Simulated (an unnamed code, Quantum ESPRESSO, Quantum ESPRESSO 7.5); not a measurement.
## STM maps of graphene, 3×3 cell, one C replaced by O

Wanted: constant-height and constant-current maps of graphene, 3×3 cell, one C replaced by O.

Calculated with Quantum ESPRESSO 7.5; plane-wave DFT, PBE, GBRV ultrasoft pseudopotentials (geometry and cross-check by the unnamed code with PAW datasets; geometry under PBE).

## (1) The structure

The cell holds 18 atoms: 1 O and 17 C. Its edges and angles: a = 7.401 Å, b = 7.401 Å, c = 15.000 Å, α = 90.0°, β = 90.0°, γ = 120.0°. It derives from C. Vacuum lies along c.

## (2) Geometry from the unnamed code

The geometry comes first, from a plane-wave PAW code, so that the later runs on this slab share one structure.

input.yaml reads:

```yaml
crystal:
  lattice:
    - [7.401, 0.0, 0.0]
    - [-3.7005, 6.4094540134, 0.0]
    - [0.0, 0.0, 15.0]
  atoms:
    - { symbol: O, position: [0.2222222222, 0.1111111111, 0.5] }
    - { symbol: C, position: [0.2222222222, 0.4444444444, 0.5] }
    - { symbol: C, position: [0.2222222222, 0.7777777778, 0.5] }
    - { symbol: C, position: [0.5555555556, 0.1111111111, 0.5] }
    - { symbol: C, position: [0.5555555556, 0.4444444444, 0.5] }
    - { symbol: C, position: [0.5555555556, 0.7777777778, 0.5] }
    - { symbol: C, position: [0.8888888889, 0.1111111111, 0.5] }
    - { symbol: C, position: [0.8888888889, 0.4444444444, 0.5] }
    - { symbol: C, position: [0.8888888889, 0.7777777778, 0.5] }
    - { symbol: C, position: [0.1111111111, 0.2222222222, 0.5] }
    - { symbol: C, position: [0.1111111111, 0.5555555556, 0.5] }
    - { symbol: C, position: [0.1111111111, 0.8888888889, 0.5] }
    - { symbol: C, position: [0.4444444444, 0.2222222222, 0.5] }
    - { symbol: C, position: [0.4444444444, 0.5555555556, 0.5] }
    - { symbol: C, position: [0.4444444444, 0.8888888889, 0.5] }
    - { symbol: C, position: [0.7777777778, 0.2222222222, 0.5] }
    - { symbol: C, position: [0.7777777778, 0.5555555556, 0.5] }
    - { symbol: C, position: [0.7777777778, 0.8888888889, 0.5] }
kpoints:
  mp_grid: { grid: [4, 4, 1] }
hamiltonian:
  xc: pbe
scf:
  occupations: { method: fermi_dirac, width: 0.05 }
  convergence: { dr2_threshold: 1.0e-08 }
relax:
  f_tol: 0.02
output:
  write_potential: true
  write_density: true
  volumetric_format: npy
```

Run with:

```bash
dft run input.yaml --threads 2 --pin off --max-ram 4096MiB --backend cpu --events-out ev --progress --plain --runs-dir out
```

Numbers of over 12 decimals in the logs are rounded to 6 here.

What it wrote:

```text
Engine: dft, aarch64-unknown-linux-gnu
Pseudopotentials: kind: paw
Pseudopotential: O, paw, valence charge 6, recommended cutoff 420 eV (normal), O.paw
Pseudopotential: C, paw, valence charge 4, recommended cutoff 420 eV (normal), C.paw
Functional definition: PBE
  parameter kappa = 0.804
  parameter beta = 0.066725
  exchange = pbe_x(kappa = kappa, mu = beta*pi^2/3)
  correlation = pbe_c(beta = beta)
Crystal: 18 atoms, lattice volume = 711.546 Å³
Basis set: ecut = 420 eV, 13875 PW (Γ), exchange–correlation on 100×100×216 points (8 copies of the dense FFT grid, shifted against one another)
Bands: 55, of which v1, the nominal top of the filled ones, is band 37 counted from 1 (36 counted from 0)
Symmetry: 12 space group operations
Space group: P-6m2 (ITA 187), of the structure as read, at distance tolerance 8.9e-5 Å
k-points: 4 of 16 (time reversal used)
Non-local potential: O, projectors of the file, l = 0: 2, l = 1: 2, l = 2: 1
Non-local potential: C, projectors of the file, l = 0: 2, l = 1: 2, l = 2: 1
PAW form: soft (Blöchl's): semilocal exchange-correlation on the pseudo side does not see the compensation charge
PAW one-centre angular grid: O, 110 points (default); XC on 64 Gauss nodes
PAW one-centre angular grid: C, 110 points (default); XC on 64 Gauss nodes
Initial density: superposition of atomic densities (neutral atoms: chi_scale 0, normalization atom), corrected by the library's trained network
Initial wavefunctions: pseudopotential atomic-orbital guess
Functional: x = pbe(κ = 0.804, μ = 0.219515), c = pbe(β = 0.066725)
SCF iter   1: F=—  HF=-4827.602162 eV  |F-HF|=—  |Δ(HF+E_count)|=         —  Δρ=6.09e-3  dr2=2.90e-1  ethr=1.77e-3  ⟨swp⟩=13.5  Hψ=1586  notcnv=0  defer=30
preconditioner: auto → LDOS  [insulator: Δε(μ)=0.789 eV  Ē_g=14.096 eV  σ=0.050 eV  W_gap=0.85  n_scr=68 (ndim 8)  ℏωp=11.8 eV  f_vac=0.729  D(μ)=2.23/eV (n_scr^D=2)  ε∞_Penn≈1.7  β→1.0]
SCF iter   2: F=—  HF=-4827.583197 eV  |F-HF|=—  |Δ(HF+E_count)|=   1.90e-2  Δρ=4.65e-3  dr2=1.66e-1  ethr=3.92e-4  ⟨swp⟩=4.2  Hψ=463  notcnv=0  defer=40
SCF iter   3: F=—  HF=-4827.556768 eV  |F-HF|=—  |Δ(HF+E_count)|=   2.64e-2  Δρ=1.99e-3  dr2=3.23e-2  ethr=2.25e-4  ⟨swp⟩=2.8  Hψ=364  notcnv=0  defer=40
SCF iter   4: F=—  HF=-4827.549928 eV  |F-HF|=—  |Δ(HF+E_count)|=   6.84e-3  Δρ=6.73e-4  dr2=3.49e-3  ethr=4.37e-5  ⟨swp⟩=2.0  Hψ=327  notcnv=0  defer=40
SCF iter   5: F=—  HF=-4827.550382 eV  |F-HF|=—  |Δ(HF+E_count)|=   4.54e-4  Δρ=3.31e-4  dr2=1.03e-3  ethr=4.71e-6  ⟨swp⟩=2.0  Hψ=326  notcnv=0  defer=40
SCF iter   6: F=—  HF=-4827.550578 eV  |F-HF|=—  |Δ(HF+E_count)|=   1.96e-4  Δρ=1.19e-4  dr2=8.59e-5  ethr=1.39e-6  ⟨swp⟩=2.0  Hψ=306  notcnv=0  defer=40
SCF iter   7: F=—  HF=-4827.550919 eV  |F-HF|=—  |Δ(HF+E_count)|=   3.41e-4  Δρ=4.56e-5  dr2=9.55e-6  ethr=1.16e-7  ⟨swp⟩=2.2  Hψ=337  notcnv=0  defer=40
SCF iter   8: F=—  HF=-4827.550986 eV  |F-HF|=—  |Δ(HF+E_count)|=   6.70e-5  Δρ=1.99e-5  dr2=1.60e-6  ethr=1.29e-8  ⟨swp⟩=2.0  Hψ=352  notcnv=0  defer=40
SCF iter   9: F=—  HF=-4827.551010 eV  |F-HF|=—  |Δ(HF+E_count)|=   2.36e-5  Δρ=5.45e-6  dr2=2.06e-7  ethr=2.17e-9  ⟨swp⟩=2.0  Hψ=327  notcnv=0  defer=40
SCF iter  10: F=—  HF=-4827.551011 eV  |F-HF|=—  |Δ(HF+E_count)|=   1.60e-6  Δρ=1.62e-6  dr2=1.68e-8  ethr=2.78e-10  ⟨swp⟩=2.0  Hψ=328  notcnv=0  defer=40
SCF iter  11: F=-4827.551012 eV  HF=-4827.551011 eV  |F-HF|=2.64e-8  |Δ(HF+E_count)|=   3.41e-7  Δρ=6.79e-7  dr2=4.04e-9  ethr=1.35e-11  ⟨swp⟩=8.8  Hψ=1263  notcnv=0
SCF 1 converged in 11 iterations: F = -4827.551012 eV  dr2 = 4.04e-9
  greatest PAW one-centre occupation: 0.843 electrons in one spin orbital (limit 2), on the O atom at site 0 (counted from 0), in its partial waves of l = 0
relax step   1: F+E_penalty+E_count = -4827.55101152 eV  Δ(F+E_penalty+E_count) = +0.000e0 eV  max|allowed force component| = 3.532e0 eV/Å  Δτ_max = 0.0000 Å  (11 SCF iters, accepted)
Initial density: handed on by an earlier stage of this run
Initial wavefunctions: those handed on with the density
iter 1 solved again at ethr=3.65e-5 eV; its pass at ethr=3.10e-3 eV (dr2=2.70e-2 eV) is discarded
SCF iter   1: F=—  HF=-4827.816364 eV  |F-HF|=—  |Δ(HF+E_count)|=         —  Δρ=2.69e-3  dr2=2.59e-2  ethr=3.65e-5  ⟨swp⟩=2.0  Hψ=685  notcnv=0  defer=41
preconditioner: auto → LDOS  [insulator: Δε(μ)=0.774 eV  Ē_g=13.986 eV  σ=0.050 eV  W_gap=0.86  n_scr=68 (ndim 8)  ℏωp=11.8 eV  f_vac=0.738  D(μ)=2.24/eV (n_scr^D=2)  ε∞_Penn≈1.7  β→1.0]
SCF iter   2: F=—  HF=-4827.812065 eV  |F-HF|=—  |Δ(HF+E_count)|=   4.30e-3  Δρ=1.53e-3  dr2=1.66e-2  ethr=3.49e-5  ⟨swp⟩=3.2  Hψ=357  notcnv=0  defer=41
SCF iter   3: F=—  HF=-4827.808872 eV  |F-HF|=—  |Δ(HF+E_count)|=   3.19e-3  Δρ=6.79e-4  dr2=2.50e-3  ethr=2.24e-5  ⟨swp⟩=2.0  Hψ=338  notcnv=0  defer=41
SCF iter   4: F=—  HF=-4827.809008 eV  |F-HF|=—  |Δ(HF+E_count)|=   1.36e-4  Δρ=2.67e-4  dr2=2.99e-4  ethr=3.38e-6  ⟨swp⟩=2.0  Hψ=309  notcnv=0  defer=41
SCF iter   5: F=—  HF=-4827.809672 eV  |F-HF|=—  |Δ(HF+E_count)|=   6.64e-4  Δρ=1.21e-4  dr2=1.06e-4  ethr=4.04e-7  ⟨swp⟩=2.2  Hψ=343  notcnv=0  defer=41
SCF iter   6: F=—  HF=-4827.809828 eV  |F-HF|=—  |Δ(HF+E_count)|=   1.56e-4  Δρ=4.43e-5  dr2=1.52e-5  ethr=1.43e-7  ⟨swp⟩=2.0  Hψ=322  notcnv=0  defer=41
SCF iter   7: F=—  HF=-4827.809901 eV  |F-HF|=—  |Δ(HF+E_count)|=   7.33e-5  Δρ=1.04e-5  dr2=4.40e-7  ethr=2.06e-8  ⟨swp⟩=2.0  Hψ=296  notcnv=0  defer=41
SCF iter   8: F=—  HF=-4827.809923 eV  |F-HF|=—  |Δ(HF+E_count)|=   2.17e-5  Δρ=2.92e-6  dr2=6.70e-8  ethr=5.95e-10  ⟨swp⟩=2.0  Hψ=368  notcnv=0  defer=41
SCF iter   9: F=-4827.809924 eV  HF=-4827.809923 eV  |F-HF|=2.43e-7  |Δ(HF+E_count)|=   7.38e-7  Δρ=1.15e-6  dr2=9.92e-9  ethr=1.35e-11  ⟨swp⟩=7.0  Hψ=1350  notcnv=0
SCF 2 converged in 9 iterations: F = -4827.809924 eV  dr2 = 9.92e-9
  greatest PAW one-centre occupation: 0.842 electrons in one spin orbital (limit 2), on the O atom at site 0 (counted from 0), in its partial waves of l = 0
relax step   2: F+E_penalty+E_count = -4827.80992366 eV  Δ(F+E_penalty+E_count) = -2.589e-1 eV  max|allowed force component| = 1.928e0 eV/Å  Δτ_max = 0.0280 Å  (9 SCF iters, accepted)
SCF iter   1: F=—  HF=-4827.935186 eV  |F-HF|=—  |Δ(HF+E_count)|=         —  Δρ=3.45e-3  dr2=4.42e-2  ethr=5.14e-4  ⟨swp⟩=4.8  Hψ=505  notcnv=0  defer=46
preconditioner: auto → LDOS  [insulator: Δε(μ)=0.858 eV  Ē_g=13.952 eV  σ=0.050 eV  W_gap=0.87  n_scr=68 (ndim 8)  ℏωp=11.8 eV  f_vac=0.738  D(μ)=2.27/eV (n_scr^D=2)  ε∞_Penn≈1.7  β→1.0]
SCF iter   2: F=—  HF=-4827.928007 eV  |F-HF|=—  |Δ(HF+E_count)|=   7.18e-3  Δρ=1.95e-3  dr2=2.74e-2  ethr=5.98e-5  ⟨swp⟩=2.8  Hψ=436  notcnv=0  defer=45
SCF iter   3: F=—  HF=-4827.922375 eV  |F-HF|=—  |Δ(HF+E_count)|=   5.63e-3  Δρ=8.36e-4  dr2=3.86e-3  ethr=3.71e-5  ⟨swp⟩=2.0  Hψ=346  notcnv=0  defer=45
SCF iter   4: F=—  HF=-4827.922479 eV  |F-HF|=—  |Δ(HF+E_count)|=   1.05e-4  Δρ=3.34e-4  dr2=4.75e-4  ethr=5.21e-6  ⟨swp⟩=2.0  Hψ=302  notcnv=0  defer=45
SCF iter   5: F=—  HF=-4827.923433 eV  |F-HF|=—  |Δ(HF+E_count)|=   9.54e-4  Δρ=1.29e-4  dr2=1.03e-4  ethr=6.41e-7  ⟨swp⟩=2.2  Hψ=341  notcnv=0  defer=45
SCF iter   6: F=—  HF=-4827.923678 eV  |F-HF|=—  |Δ(HF+E_count)|=   2.44e-4  Δρ=5.52e-5  dr2=2.75e-5  ethr=1.39e-7  ⟨swp⟩=2.0  Hψ=322  notcnv=0  defer=45
SCF iter   7: F=—  HF=-4827.923757 eV  |F-HF|=—  |Δ(HF+E_count)|=   7.98e-5  Δρ=1.18e-5  dr2=5.40e-7  ethr=3.71e-8  ⟨swp⟩=2.0  Hψ=306  notcnv=0  defer=45
SCF iter   8: F=—  HF=-4827.923762 eV  |F-HF|=—  |Δ(HF+E_count)|=   4.93e-6  Δρ=3.69e-6  dr2=8.52e-8  ethr=7.30e-10  ⟨swp⟩=2.0  Hψ=353  notcnv=0  defer=43
SCF iter   9: F=—  HF=-4827.923763 eV  |F-HF|=—  |Δ(HF+E_count)|=   9.47e-7  Δρ=1.37e-6  dr2=1.38e-8  ethr=1.15e-10  ⟨swp⟩=2.0  Hψ=250  notcnv=0  defer=43
SCF iter  10: F=-4827.923764 eV  HF=-4827.923763 eV  |F-HF|=1.07e-7  |Δ(HF+E_count)|=   1.58e-7  Δρ=6.89e-7  dr2=4.91e-9  ethr=1.35e-11  ⟨swp⟩=8.0  Hψ=1219  notcnv=0
SCF 3 converged in 10 iterations: F = -4827.923764 eV  dr2 = 4.91e-9
  greatest PAW one-centre occupation: 0.841 electrons in one spin orbital (limit 2), on the O atom at site 0 (counted from 0), in its partial waves of l = 0
relax step   3: F+E_penalty+E_count = -4827.92376357 eV  Δ(F+E_penalty+E_count) = -1.138e-1 eV  max|allowed force component| = 1.492e-1 eV/Å  Δτ_max = 0.0352 Å  (10 SCF iters, accepted)
[...]
relax step   4: F+E_penalty+E_count = -4827.91899226 eV  Δ(F+E_penalty+E_count) = +4.771e-3 eV  max|allowed force component| = 3.123e-1 eV/Å  Δτ_max = 0.0070 Å  (9 SCF iters, rejected (line search))
SCF iter   1: F=—  HF=-4827.926025 eV  |F-HF|=—  |Δ(HF+E_count)|=         —  Δρ=7.31e-4  dr2=3.94e-3  ethr=4.70e-5  ⟨swp⟩=2.5  Hψ=446  notcnv=0  defer=41
preconditioner: auto → LDOS  [insulator: Δε(μ)=0.857 eV  Ē_g=13.937 eV  σ=0.050 eV  W_gap=0.86  n_scr=68 (ndim 8)  ℏωp=11.8 eV  f_vac=0.738  D(μ)=2.26/eV (n_scr^D=2)  ε∞_Penn≈1.7  β→1.0]
SCF iter   2: F=—  HF=-4827.924958 eV  |F-HF|=—  |Δ(HF+E_count)|=   1.07e-3  Δρ=4.51e-4  dr2=1.95e-3  ethr=5.32e-6  ⟨swp⟩=2.5  Hψ=394  notcnv=0  defer=45
SCF iter   3: F=—  HF=-4827.924982 eV  |F-HF|=—  |Δ(HF+E_count)|=   2.46e-5  Δρ=1.56e-4  dr2=2.34e-4  ethr=2.63e-6  ⟨swp⟩=2.0  Hψ=310  notcnv=0  defer=45
SCF iter   4: F=—  HF=-4827.924991 eV  |F-HF|=—  |Δ(HF+E_count)|=   8.93e-6  Δρ=5.42e-5  dr2=1.88e-5  ethr=3.16e-7  ⟨swp⟩=2.0  Hψ=294  notcnv=0  defer=45
SCF iter   5: F=—  HF=-4827.925057 eV  |F-HF|=—  |Δ(HF+E_count)|=   6.52e-5  Δρ=2.52e-5  dr2=3.84e-6  ethr=2.54e-8  ⟨swp⟩=2.0  Hψ=292  notcnv=0  defer=45
SCF iter   6: F=—  HF=-4827.925075 eV  |F-HF|=—  |Δ(HF+E_count)|=   1.83e-5  Δρ=1.04e-5  dr2=8.02e-7  ethr=5.19e-9  ⟨swp⟩=2.0  Hψ=333  notcnv=0  defer=43
SCF iter   7: F=—  HF=-4827.925080 eV  |F-HF|=—  |Δ(HF+E_count)|=   4.75e-6  Δρ=2.53e-6  dr2=2.46e-8  ethr=1.08e-9  ⟨swp⟩=2.0  Hψ=292  notcnv=0  defer=43
SCF iter   8: F=-4827.925081 eV  HF=-4827.925081 eV  |F-HF|=2.55e-7  |Δ(HF+E_count)|=   1.00e-6  Δρ=7.20e-7  dr2=2.23e-9  ethr=1.35e-11  ⟨swp⟩=8.8  Hψ=1256  notcnv=0
SCF 5 converged in 8 iterations: F = -4827.925081 eV  dr2 = 2.23e-9
relax step   5: F+E_penalty+E_count = -4827.92508085 eV  Δ(F+E_penalty+E_count) = -1.317e-3 eV  max|allowed force component| = 1.187e-2 eV/Å  Δτ_max = 0.0035 Å  (8 SCF iters, accepted)
NSCF: frozen V_eff on 4 k-points
the band table was solved once a step of the walk had ended and its energy, with any forces and stress, was formed, with the checks that follow a solve (1899 applications of the Hamiltonian). They found nothing against the state; the energy, forces and stress were not computed again (output.eigenvalues in the input reference)
WARN: The output density's exchange-correlation potential varies sharply where the density is thin. Do not read a vacuum level from v_tot or v_xc, or from such a field of the output density. On a cell that repeats whose density bears no net charge and no dipole along the vacuum's axis use v_es (v_loc + v_h of the components); under efield.dipole_correction with no amplitude use v_es + v_field, which holds any externa [...]
SCF converged after 8 iterations
Free energy (F): -4827.925081 eV
Harris-Foulkes:  -4827.925081 eV  (|F-HF|=2.55e-7)
Internal energy: -4827.903619 eV  (E = F + TS)
E sigma→0 (E₀):  -4827.914350 eV
Entropy (-TS):   -0.021462 eV (-1.192 meV/atom)
Fermi energy:    -1.294931 eV
--- Per-component energies (eV) ---
  E_band       = -840.865933
  E_kinetic    = 1718.442436
  E_local      = -22677.375853  (includes V_loc(G=0)·N_el)
  E_nonlocal   = 511.357380
  E_hartree    = 10429.177339
  E_xc         = -886.230419
  E_vxc        = -1099.831584  (∫ρ·V_xc dr)
  E_paw        = -1847.335243  (= ΣΔE_a)
  E_vpaw       = -151.815913  (= ΣTr[D̂ρ^β])
  E_aug_tail   = 0.002648  (compensation charges beyond the density's cutoff)
  E_ewald      = 7924.058094
  E_smearing   = -0.021462  (= −TS)
  E_closure    = 0.000000  (closes the sum)
  Σ components = -4827.925081   (vs F -4827.925081, Δ=0.00e0)
--- Forces (eV/Å), atoms counted from 1 ---
  atom   1  O      0.00000000    -0.00000000     0.00000000
  atom   2  C      0.00633327     0.00247790     0.00000000
  atom   3  C      0.00531256     0.00424582     0.00000000
  atom   4  C     -0.00102071    -0.00672372     0.00000000
  atom   5  C     -0.00633327     0.00247790     0.00000000
  atom   6  C      0.00000000    -0.00000000     0.00000000
  atom   7  C      0.00102071    -0.00672372     0.00000000
  atom   8  C     -0.00000000    -0.00000000     0.00000000
  atom   9  C     -0.00531256     0.00424582     0.00000000
  atom  10  C     -0.01027932     0.00593477    -0.00000000
  atom  11  C     -0.00115786    -0.00066849    -0.00000000
  atom  12  C     -0.00000000    -0.01186953    -0.00000000
  atom  13  C      0.01027932     0.00593477    -0.00000000
  atom  14  C      0.00000000     0.00302166    -0.00000000
  atom  15  C      0.00261683    -0.00151083    -0.00000000
  atom  16  C     -0.00000000     0.00133698    -0.00000000
  atom  17  C      0.00115786    -0.00066849    -0.00000000
  atom  18  C     -0.00261683    -0.00151083    -0.00000000
  max |Σ_I F_I| component: 1.10e-16 eV/Å
--- Band table (eV) ---
  k-point 0: bands = [... 33 lower, -5.3379, -3.4573, -1.8534, -1.8384, -1.8384, 0.3555, 1.0716, 1.6096, ... 14 higher]
  k-point 1: bands = [... 33 lower, -5.1289, -3.9224, -3.2108, -1.4900, -0.5249, 0.5043, 0.7288, 1.5053, ... 14 higher]
  k-point 2: bands = [... 33 lower, -4.6667, -4.3617, -4.1233, -1.3876, 0.1313, 0.6623, 0.7599, 0.7893, ... 14 higher]
  k-point 3: bands = [... 33 lower, -4.5938, -4.2008, -3.8236, -1.4177, -0.1876, 0.2065, 0.7753, 1.1703, ... 14 higher]
--- Relaxed structure (5 steps of the walk, 4 accepted, 0 SCFs on fresh bases) ---
  F+E_penalty+E_count = -4827.92508085 eV   max|allowed force component| = 1.187e-2 eV/Å
  atoms:
    - { symbol: O, position: [0.222222, 0.111111, 0.500000] }
    - { symbol: C, position: [0.223273, 0.444679, 0.500000] }
    - { symbol: C, position: [0.223273, 0.778595, 0.500000] }
    - { symbol: C, position: [0.554739, 0.110060, 0.500000] }
    - { symbol: C, position: [0.554739, 0.444679, 0.500000] }
    - { symbol: C, position: [0.555556, 0.777778, 0.500000] }
    - { symbol: C, position: [0.888655, 0.110060, 0.500000] }
    - { symbol: C, position: [0.888889, 0.444444, 0.500000] }
    - { symbol: C, position: [0.888655, 0.778595, 0.500000] }
    - { symbol: C, position: [0.105904, 0.227430, 0.500000] }
    - { symbol: C, position: [0.110245, 0.555123, 0.500000] }
    - { symbol: C, position: [0.105904, 0.878474, 0.500000] }
    - { symbol: C, position: [0.454859, 0.227430, 0.500000] }
    - { symbol: C, position: [0.445045, 0.556758, 0.500000] }
    - { symbol: C, position: [0.445045, 0.888288, 0.500000] }
    - { symbol: C, position: [0.778211, 0.223088, 0.500000] }
    - { symbol: C, position: [0.778211, 0.555123, 0.500000] }
    - { symbol: C, position: [0.776576, 0.888288, 0.500000] }
```

Elapsed: 27 s, on 2 threads of Arm Neoverse V2, shared host; peak memory 0.79 GiB.

Step by step:

| step | energy less that of the first step (eV) | largest force component (eV/Å) |
| --- | --- | --- |
| 1 | 0.0000 | 3.5325 |
| 2 | -0.2589 | 1.9283 |
| 3 | -0.3728 | 0.1492 |
| 4 | -0.3680 | 0.3123 |
| 5 | -0.3741 | 0.0119 |

Relaxation step 4 was tried and not accepted.

The atoms that moved most (Å):

```csv
atom,dx,dy,dz,length
C12,0.000,-0.067,0.000,0.067
C13,0.058,0.033,0.000,0.067
C10,-0.058,0.033,0.000,0.067
C14,0.000,0.008,0.000,0.008
C18,-0.007,-0.004,0.000,0.008
C15,0.007,-0.004,0.000,0.008
C2,0.007,0.002,0.000,0.007
C7,0.002,-0.007,0.000,0.007
```

The relaxation lowers the energy by 21 meV an atom.

Read from the output:

| Item | Value |
| --- | --- |
| free energy | -4827.9251 eV |
| energy at zero smearing | -4827.9143 eV |
| smearing term TS | 0.02146 eV |
| Fermi energy | -1.295 eV |
| symmetry operations | 12 |

(Part 1 of 4 ends here.)

[Logs are printed without paths, hosts, clocks, repeated set-up lines and the standing remarks that a program may print on its own settings, such as how far it seeks lower states.]

[Hosts, paths, dates, database ids (printed as entryN), source tags and the programs' standing remarks are cut or masked in the printed files.]

[Maps of the electrostatic potential energy from the unnamed code leave out the sawtooth potential of an applied field or a dipole correction, so their vacuum need not be flat; planar profiles and work functions include it.]
